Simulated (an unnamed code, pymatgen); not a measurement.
# Powder pattern of NiAg2S2

```
sample
1.0
    3.2399077000     0.0000000000     0.0000000000
    0.0000000000     6.6939317000     0.0000000000
    0.0000000000     0.0000000000     7.9162111900
Ag Ni S
4 2 4
Direct
0.00000000 0.50000000 0.80045000
0.00000000 0.50000000 0.19955000
0.50000000 0.00000000 0.30045000
0.50000000 0.00000000 0.69955000
0.00000000 0.00000000 0.00000000
0.50000000 0.50000000 0.50000000
0.50000000 0.77027000 0.00000000
0.50000000 0.22973000 0.00000000
0.00000000 0.27027000 0.50000000
0.00000000 0.72973000 0.50000000
```

A made-up structure: cell and coordinates come from a PBE relaxation of a made-up starting structure.

Q: Which lines appear with Mo Kα (mean) X-rays, λ = 0.71073 Å between 2° and 30°, and how strong are they (lines of intensity 1 or more; isotropic B of 1.03 Å² (Ag), 1.27 Å² (Ni) and 1.16 Å² (S))?

```
2θ (°)   d (Å)      I  hkl
10.302  3.9581    3.6  002
12.190  3.3470   58.4  020
13.613  2.9985    8.1  101
13.998  2.9163   46.2  110
15.985  2.5557   36.6  022
16.647  2.4549   66.1  013
17.411  2.3478  100.0  112
18.312  2.2333   58.9  121
20.005  2.0460   19.3  103
20.689  1.9791    9.9  004
22.300  1.8377    7.8  130
23.491  1.7457    2.4  123
24.077  1.7038   15.9  033
24.081  1.7035    1.6  024
24.520  1.6735   17.6  040
24.620  1.6668   42.3  132
25.344  1.6200   16.4  200
26.670  1.5407    5.3  015
28.149  1.4613    2.3  141
28.211  1.4581    9.4  220
28.934  1.4225    8.4  105
```

The strongest lines are 112 at 17.41°, 013 at 16.65° and 121 at 18.31°. These are simulated lines (pymatgen; kinematic powder X-ray diffraction, neutral independent atoms without anomalous dispersion, Lorentz-polarisation factor of an unpolarised beam without monochromator).

Intensity goes as |F|² × multiplicity × Lorentz-polarisation factor, with F = Σ f exp(−B s²) × Σ exp 2πi(hx + ky + lz) over the elements, s = sin θ/λ (f in electrons):

| hkl | s (Å⁻¹) | Ag: f·T × phase sum | Ni: f·T × phase sum | S: f·T × phase sum | abs F | m | LP | I |
| --- | --- | --- | --- | --- | --- | --- | --- | --- |
| 112 | 0.213 | 35.68 × (3.22) | 20.49 × (2.00) | 10.23 × (-0.51) | 150.8 | 8 | 84.4 | 100.0 |
| 020 | 0.149 | 40.27 × (4.00) | 23.33 × (2.00) | 12.28 × (-3.87) | 160.2 | 2 | 174.4 | 58.4 |
| 101 | 0.167 | 39.04 × (1.25) | 22.56 × (2.00) | 11.68 × (-4.00) | 47.1 | 4 | 139.4 | 8.1 |

For 112, |F| is 67 % of what all atoms in phase would give; for 101 it is 19 %.

Predict the lines for neutrons of λ = 1 Å, 0° to 45° (lines of intensity 2 or more), with isotropic B of 0.98 Å² (Ag), 1.41 Å² (Ni) and 1.8 Å² (S).

```tsv
2θ (°)	d (Å)	I	hkl
11.227	5.1115	36.9	011
14.514	3.9581	8.2	002
17.183	3.3470	40.5	020
19.198	2.9985	16.1	101
22.564	2.5557	3.8	022
23.504	2.4549	64.1	013
24.592	2.3478	100.0	112
25.874	2.2333	91.0	121
26.926	2.1476	2.2	031
28.290	2.0460	2.6	103
29.268	1.9791	17.3	004
33.288	1.7457	4.3	123
34.130	1.7038	21.4	033
34.136	1.7035	4.8	024
34.768	1.6735	23.1	040
34.913	1.6668	60.5	132
35.556	1.6376	4.1	114
35.956	1.6200	22.5	200
37.783	1.5443	5.2	211
40.017	1.4613	7.8	141
40.108	1.4581	13.4	220
41.158	1.4225	12.4	105
43.406	1.3521	32.5	213
43.591	1.3466	5.2	134
44.516	1.3200	3.1	051
44.540	1.3194	6.6	006
44.906	1.3092	52.4	125
```

The strongest lines are 112 at 24.59°, 121 at 25.87° and 013 at 23.50°. These are simulated lines (pymatgen; kinematic powder neutron diffraction, constant wavelength, bound coherent scattering lengths of natural elements, Lorentz factor 1/(sin² θ cos θ), nuclear scattering alone).

Intensity goes as |F|² × multiplicity × Lorentz factor, with F = Σ b exp(−B s²) × Σ exp 2πi(hx + ky + lz) over the elements, s = sin θ/λ (b in fm):

| hkl | s (Å⁻¹) | Ag: b·T × phase sum | Ni: b·T × phase sum | S: b·T × phase sum | abs F | m | L | I |
| --- | --- | --- | --- | --- | --- | --- | --- | --- |
| 112 | 0.213 | 5.66 × (3.22) | 9.66 × (2.00) | 2.62 × (-0.51) | 36.2 | 8 | 22.6 | 100.0 |
| 013 | 0.204 | 5.69 × (3.26) | 9.71 × (2.00) | 2.64 × (0.51) | 39.3 | 4 | 24.6 | 64.1 |
| 002 | 0.126 | 5.83 × (-3.22) | 10.07 × (2.00) | 2.77 × (4.00) | 12.4 | 2 | 63.2 | 8.2 |

For 112, |F| is 69 % of what all atoms in phase would give; for 002 it is 23 %.

Scattering powers: Ag Z = 47, b = 5.922 fm, Ni Z = 28, b = 10.3 fm and S Z = 16, b = 2.847 fm.

Measured cost of the runs behind these results (NiAg2S2), all on 4 threads of Intel Xeon Platinum 8488C (Sapphire Rapids), shared host:

| program | run | level | atoms | k-mesh | cutoff | wall time |
| --- | --- | --- | --- | --- | --- | --- |
| pymatgen | X-ray powder pattern | – | – | – | – | 3.3 s |
| pymatgen | neutron powder pattern | – | – | – | – | 1.4 s |
| unnamed code | cell relaxation | PBE, spin-polarised | 5 | 9×9×9 | 420 eV | 98 s |

[Logs are printed without paths, hosts, clocks, repeated set-up lines and the standing remarks that a program may print on its own settings, such as how far it seeks lower states.]

[A formula made up here can match a known compound.]
